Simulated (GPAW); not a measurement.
# Work function of 1T-PbCl2 monolayer at several levels

How far do functional and basis move the work function of 1T-PbCl2 monolayer? Where a layer proves gapped, the work function hangs on where the smearing puts the Fermi level, and the band edges take its place.

Main program and level: GPAW 26.7.0; GPAW, PAW setups; layer in a repeated cell with vacuum, relaxation of atoms and in-plane cell, in the first sound run; inputs show where later runs differ.

## Step 1: Starting point

The cell holds 3 atoms: 2 Cl and 1 Pb. Its edges and angles: a = 3.375 Å, b = 3.375 Å, c = 20.894 Å, α = 90.0°, β = 90.0°, γ = 120.0°. Vacuum lies along c.

## Step 2: Relaxation

Forces are removed first; all later runs use this geometry.

File run.py:

```python
import json
import numpy as np
from ase import Atoms
from ase.filters import FrechetCellFilter
from ase.optimize import BFGS
from gpaw import GPAW, PW

slab = Atoms(
    ['Cl', 'Pb', 'Cl'],
    positions=[
        [1.68732, 0.97418, 9.00000],
        [0.00000, 0.00000, 10.44716],
        [-0.00000, 1.94835, 11.89431]],
    cell=[[3.37464, 0.0, 0.0], [-1.68732, 2.92253, 0.0], [0.0, 0.0, 20.8943]],
    pbc=[True, True, True])

slab.calc = GPAW(mode=PW(600), xc='PBE', kpts={'size': (9, 9, 1), 'gamma': True},
                 occupations={'name': 'fermi-dirac', 'width': 0.05}, nbands='200%',
                 convergence={'density': 1e-05}, maxiter=200,
                 symmetry={'tolerance': 1e-3}, txt='slab.txt')
result = {}
# The in-plane cell is free; stress needs a cell that repeats along all three vectors
path = []
opt = BFGS(FrechetCellFilter(slab, mask=[1, 1, 0, 0, 0, 1]), maxstep=0.2)
opt.attach(lambda: path.append((slab.get_potential_energy(), slab.positions.tolist(), slab.get_forces().tolist())))
result['relaxed'] = bool(opt.run(fmax=0.02, steps=45))
result['path'] = path
result['cell'] = slab.cell.tolist()
print('in-plane lattice', slab.cell.cellpar().round(4)[[0, 1, 5]])
energy = slab.get_potential_energy()
fermi = slab.calc.get_fermi_level()
v = slab.calc.get_electrostatic_potential().mean((0, 1)) - fermi
n = slab.calc.get_pseudo_density().mean((0, 1))
L = slab.cell[2, 2]
z = np.arange(len(v)) * L / len(v)
low, high = slab.positions[:, 2].min(), slab.positions[:, 2].max()
below, above = np.interp([low - 6.8, high + 6.8], z, v)
slopes = [np.interp(x, z, np.gradient(v, z)) for x in (low - 6.8, high + 6.8)]
eps = np.array([[slab.calc.get_eigenvalues(k, s) for k in range(len(slab.calc.get_ibz_k_points()))]
                for s in range(slab.calc.get_number_of_spins())]) - fermi
top, bottom = eps[eps < 0].max(), eps[eps > 0].min()
dipole = slab.get_dipole_moment()[2]
print(f'energy {energy:.4f} eV, Fermi level {fermi:.4f} eV, dipole {dipole:.5f} e A')
print(f'potential 6.8 A off the faces, from the Fermi level: lower {below:.4f} eV, upper {above:.4f} eV')
print(f'slope of the potential there: lower {slopes[0]:.5f}, upper {slopes[1]:.5f} eV/A')
print(f'nearest levels on the mesh: {top:.4f} and {bottom:.4f} eV')
print('magnetic moment', round(slab.get_magnetic_moment(), 3))
result.update(energy=energy, fermi=fermi, dipole=dipole, below=below, above=above, slopes=slopes, edges=[top, bottom],
              z=z.tolist(), v=v.tolist(), n=n.tolist(), positions=slab.positions.tolist(),
              forces=slab.get_forces(apply_constraint=False).tolist(), moments=slab.get_magnetic_moments().tolist())
json.dump(result, open('result.json', 'w'))
```

Launch:

```bash
$ OMP_NUM_THREADS=1 OPENBLAS_NUM_THREADS=1 python run.py
```

What it wrote:

```text
Step          Energy          fmax
BFGS:    0       -5.103892        8.278622
BFGS:    1       -7.914359        5.204711
BFGS:    2      -10.061457        2.082201
BFGS:    3      -10.476102        1.004513
BFGS:    4      -10.569894        0.495068
BFGS:    5      -10.590828        0.501627
BFGS:    6      -10.614012        0.588099
BFGS:    7      -10.659587        0.640111
BFGS:    8      -10.723196        0.579446
BFGS:    9      -10.790828        0.376781
BFGS:   10      -10.829842        0.125685
BFGS:   11      -10.832999        0.006623
in-plane lattice [  4.3858   4.3858 120.    ]
energy -10.8330 eV, Fermi level -3.9000 eV, dipole 0.00017 e A
potential 6.8 A off the faces, from the Fermi level: lower 6.2484 eV, upper 6.2480 eV
slope of the potential there: lower 0.00009, upper 0.00008 eV/A
nearest levels on the mesh: -1.0850 and 1.9488 eV
magnetic moment 0.0
```

Wall time 13 min (1 thread of Arm Neoverse V1, shared host); peak memory 0.5 GiB.

This step gave:

- dipole along the normal: 1.68e-4 e·Å
- levels nearest the Fermi level on the mesh: -1.085, 1.949 eV from the Fermi level

Table of electrostatic potential energy of an electron (without an applied field's), less the Fermi level, planar mean by z:

z (Å), electrostatic potential energy of an electron (without an applied field's), less the Fermi level, planar mean (eV) and a bar from the least value:
```
      0.0        6.2 ##############################
      0.5        6.2 ##############################
      1.0        6.2 ##############################
      1.5        6.2 ##############################
      2.0        6.2 ##############################
      2.5        6.2 ##############################
      3.0        6.2 ##############################
      3.5        6.2 ##############################
      4.0        6.2 ##############################
      4.5        6.2 ##############################
      5.0        6.2 ##############################
      5.5        6.2 ##############################
      6.0        6.2 ##############################
      6.5        6.2 ##############################
      7.0        6.2 ##############################
      7.5        6.0 ##############################
      8.0        5.1 ############################
      8.5        0.3 ####################
      9.0       -7.5 #######
      9.5       -2.0 ################
     10.0       -6.1 #########
     10.5      -11.8 
     11.0       -4.4 ############
     11.5       -2.8 ###############
     12.0       -7.2 ########
     12.5        1.9 #######################
     13.0        5.4 #############################
     13.5        6.1 ##############################
     14.0        6.2 ##############################
     14.5        6.2 ##############################
     15.0        6.2 ##############################
     15.5        6.2 ##############################
     16.0        6.2 ##############################
     16.5        6.2 ##############################
     17.0        6.2 ##############################
     17.5        6.2 ##############################
     18.0        6.2 ##############################
     18.5        6.2 ##############################
     19.0        6.2 ##############################
     19.5        6.2 ##############################
     20.0        6.2 ##############################
     20.5        6.2 ##############################
```

The pseudo valence density, planar mean by z:

z (Å), pseudo valence density, planar mean (e/Å³) and a bar:
```
      5.5      0.000 
      6.0      0.000 
      6.5      0.001 
      7.0      0.003 
      7.5      0.014 #
      8.0      0.072 ###
      8.5      0.247 ##########
      9.0      0.289 ############
      9.5      0.315 #############
     10.0      0.428 #################
     10.5      0.749 ##############################
     11.0      0.360 ##############
     11.5      0.324 #############
     12.0      0.280 ###########
     12.5      0.207 ########
     13.0      0.053 ##
     13.5      0.010 
     14.0      0.002 
     14.5      0.000 
     15.0      0.000
```

The relaxation lowered the energy of the cell by 5.73 eV (energies extrapolated to zero smearing; the optimiser's log prints free energies). The largest force left on a free atom is 3.9e-4 eV/Å.

## Step 3: Plane waves, PBE

The work function is the vacuum plateau of the electrostatic potential less the Fermi level; a dipole layer lets the two faces have plateaus of their own.

This step: GPAW, PAW setups; slab in vacuum (GPAW 26.7.0).

The cell differs from the one that the last finished run ended in (c 20.894 → 20.984 Å).

Edit run.py of step 2 so:

```diff
@@ -3,4 +3,2 @@
 from ase import Atoms
-from ase.filters import FrechetCellFilter
-from ase.optimize import BFGS
 from gpaw import GPAW, PW
@@ -10,21 +8,14 @@
     positions=[
-        [1.68732, 0.97418, 9.00000],
-        [0.00000, 0.00000, 10.44716],
-        [-0.00000, 1.94835, 11.89431]],
-    cell=[[3.37464, 0.0, 0.0], [-1.68732, 2.92253, 0.0], [0.0, 0.0, 20.8943]],
-    pbc=[True, True, True])
+        [2.19292, 1.26609, 9.00000],
+        [-0.00000, 0.00000, 10.49182],
+        [0.00000, 2.53216, 11.98363]],
+    cell=[[4.38583, -0.0, 0.0], [-2.19292, 3.79825, 0.0], [0.0, 0.0, 20.9836]],
+    pbc=[True, True, False])
 
-slab.calc = GPAW(mode=PW(600), xc='PBE', kpts={'size': (9, 9, 1), 'gamma': True},
+slab.calc = GPAW(mode=PW(400), xc='PBE', kpts={'size': (9, 9, 1), 'gamma': True},
                  occupations={'name': 'fermi-dirac', 'width': 0.05}, nbands='200%',
                  convergence={'density': 1e-05}, maxiter=200,
+                 poissonsolver={'dipolelayer': 'xy'},
                  symmetry={'tolerance': 1e-3}, txt='slab.txt')
 result = {}
-# The in-plane cell is free; stress needs a cell that repeats along all three vectors
-path = []
-opt = BFGS(FrechetCellFilter(slab, mask=[1, 1, 0, 0, 0, 1]), maxstep=0.2)
-opt.attach(lambda: path.append((slab.get_potential_energy(), slab.positions.tolist(), slab.get_forces().tolist())))
-result['relaxed'] = bool(opt.run(fmax=0.02, steps=45))
-result['path'] = path
-result['cell'] = slab.cell.tolist()
-print('in-plane lattice', slab.cell.cellpar().round(4)[[0, 1, 5]])
 energy = slab.get_potential_energy()
```

What it wrote:

```text
energy -10.6956 eV, Fermi level -3.0918 eV, dipole 0.00033 e A
potential 6.8 A off the faces, from the Fermi level: lower 5.4326 eV, upper 5.4283 eV
slope of the potential there: lower 0.00002, upper -0.00002 eV/A
nearest levels on the mesh: -1.9055 and 1.1320 eV
magnetic moment 0.0
```

The job ended after 40 s (1 thread; peak memory 0.24 GiB).

Numbers from this step:

```yaml
dipole_along_the_normal: 3.26e-4 e·Å
levels_nearest_the_fermi_level_on_the_mesh: -1.906, 1.132 eV from the Fermi level
upper_work_function: 5.428 eV
lower_work_function: 5.433 eV
upper_ionisation_energy: 7.334 eV
```

Table of electrostatic potential energy of an electron (without an applied field's), less the Fermi level, planar mean by z:

```
z (Å)  electrostatic potential energy of an electron (without an applied field's), less the Fermi level, planar mean (eV)
  0.0                                                                                                                5.43
  0.5                                                                                                                5.43
  1.0                                                                                                                5.43
  1.5                                                                                                                5.43
  2.0                                                                                                                5.43
  2.5                                                                                                                5.43
  3.0                                                                                                                5.43
  3.5                                                                                                                5.43
  4.0                                                                                                                5.43
  4.5                                                                                                                5.43
  5.0                                                                                                                5.43
  5.5                                                                                                                5.43
  6.0                                                                                                                5.43
  6.5                                                                                                                5.42
  7.0                                                                                                                5.39
  7.5                                                                                                                5.24
  8.0                                                                                                                4.40
  8.5                                                                                                               0.203
  9.0                                                                                                               -8.38
  9.5                                                                                                               -3.13
 10.0                                                                                                               -6.18
 10.5                                                                                                               -12.8
 11.0                                                                                                               -5.90
 11.5                                                                                                               -3.26
 12.0                                                                                                               -8.31
 12.5                                                                                                               0.464
 13.0                                                                                                                4.44
 13.5                                                                                                                5.24
 14.0                                                                                                                5.39
 14.5                                                                                                                5.42
 15.0                                                                                                                5.43
 15.5                                                                                                                5.43
 16.0                                                                                                                5.43
 16.5                                                                                                                5.43
 17.0                                                                                                                5.43
 17.5                                                                                                                5.43
 18.0                                                                                                                5.43
 18.5                                                                                                                5.43
 19.0                                                                                                                5.43
 19.5                                                                                                                5.43
 20.0                                                                                                                5.43
 20.5                                                                                                                5.43
```

Table of pseudo valence density, planar mean by z:

z (Å), pseudo valence density, planar mean (e/Å³) and a bar:
```
      5.5      0.000 
      6.0      0.000 
      6.5      0.000 
      7.0      0.002 
      7.5      0.012 
      8.0      0.065 ###
      8.5      0.230 #########
      9.0      0.280 ###########
      9.5      0.319 ############
     10.0      0.400 ################
     10.5      0.772 ##############################
     11.0      0.392 ###############
     11.5      0.321 ############
     12.0      0.279 ###########
     12.5      0.224 #########
     13.0      0.062 ##
     13.5      0.011 
     14.0      0.002 
     14.5      0.000 
     15.0      0.000 
     15.5      0.000
```

The layer is gapped, so the Fermi level lies somewhere inside the gap, set by smearing and numerics, and these work functions are no property of the material; the band edges below the vacuum level are. The potential is flat to 2.1e-5 eV/Å where it is read, so the vacuum is wide enough.

(Part 1 of 3 ends here.)

[Logs are printed without paths, hosts, clocks, repeated set-up lines and the standing remarks that a program may print on its own settings, such as how far it seeks lower states.]

[Hosts, paths, dates, database ids (printed as entryN), source tags and the programs' standing remarks are cut or masked in the printed files.]
